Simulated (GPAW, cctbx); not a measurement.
## MgO with F on a O site: what bonding does to one electron reflection, worked out

MgO with F on a O site, Fm-3m (no. 225), a = 8.6892 Å, b = 8.6892 Å, c = 8.6892 Å, α = 90.00°, β = 90.00°, γ = 90.00°.

| atom | mult. | x | y | z |
| --- | --- | --- | --- | --- |
| Mg1 | 24 | 0.2422 | 0 | 0 |
| Mg2 | 8 | 1/4 | 1/4 | 3/4 |
| F1 | 4 | 1/2 | 0 | 0 |
| O1 | 24 | 1/4 | 3/4 | 0 |
| O2 | 4 | 0 | 0 | 0 |

The cell is our own: MgO with F on a O site, neutral, in a cell of 16 atoms, repeated periodically, so this is a dense ordered array of defects; cell and atoms are relaxed.

A DFT run (GPAW, PBE, 550 eV, 4×4×4 k-points, Fermi–Dirac width 0.1 eV, spin-polarised) gives the static X-ray structure factor of 222 as 84.335 e for the conventional cell; superposed free atoms give 95.140 e. **Problem.** Find the Fourier component V of the crystal potential and the two-beam extinction distance at 200 kV in both cases.

**1. Geometry**

The cell volume is Ω = 656.05 Å³ and d(222) = 2.5084 Å, so g = 1/d = 0.3987 Å⁻¹.

**2. The nuclei**

Electrons feel nuclei as well as electrons, so the nuclear charges are summed with the same phases.

Phase sums Σ exp(2πi h·x), turned so that the total is real and positive: Mg +31.883, F -4.000, O -28.000. Then F_Z = 12 × (+31.883) + 9 × (-4.000) + 8 × (-28.000) = 122.60 e. The electron term has the same sign for this reflection.

**3. Mott–Bethe**

Poisson's equation, term by term, gives V = (e/4πε₀)(F_Z − F)/(πΩg²), with e/4πε₀ = 14.3996 V Å.

The prefactor is 14.3996 × 2.5084²/(π × 656.05) = 0.04396 V per electron. Free atoms: (122.60 − 95.140) × 0.04396 = 1.207 V. Crystal: (122.60 − 84.335) × 0.04396 = 1.682 V. F changes by -11.36 % and V by +39.3 %: the same 10.81 e is measured against F_Z − F = 27.5 e in place of F = 95.1 e.

**4. Extinction distance**

In the two-beam case ξ = 1/(λU) with U = 2γm₀eV/h², that is ξ = 150.41 V Å²/(γλV).

At 200 kV, λ = 0.02508 Å and γ = 1.3914. Free atoms: ξ = 3571 Å. Crystal: ξ = 2562 Å. The thickness fringes go as sin²(πt/ξ), so the two patterns slip by a quarter of a period when t|1/ξ₁ − 1/ξ₀| = 1/4, at t ≈ 227 nm. Thermal motion, absorption and many-beam coupling, left out here, change a real pattern.

**5. Answer**

V(222) is 1.68 V against 1.21 V, and ξ is 2562 against 3571 Å. Limits: static atoms, two beams.

Run times and hardware (Mg8O7F), on shared hosts:

| program | run | level | atoms | k-mesh | cutoff | hardware | wall time |
| --- | --- | --- | --- | --- | --- | --- | --- |
| GPAW | relaxation | PBE, spin-polarised | 16 | 3×3×3 | 900 eV | 8 MPI ranks of Arm Neoverse V2 | 3.6 min |
| GPAW | SCF and density | PBE, spin-polarised | 16 | 4×4×4 | 550 eV | 8 MPI ranks of Arm Neoverse V2 | 45 s |
| cctbx | structure factors | – | – | – | – | 1 thread of Arm Neoverse V2 | 0.35 s |

Each time is that of one step. Some steps read the files of earlier runs, which need not all be listed here.
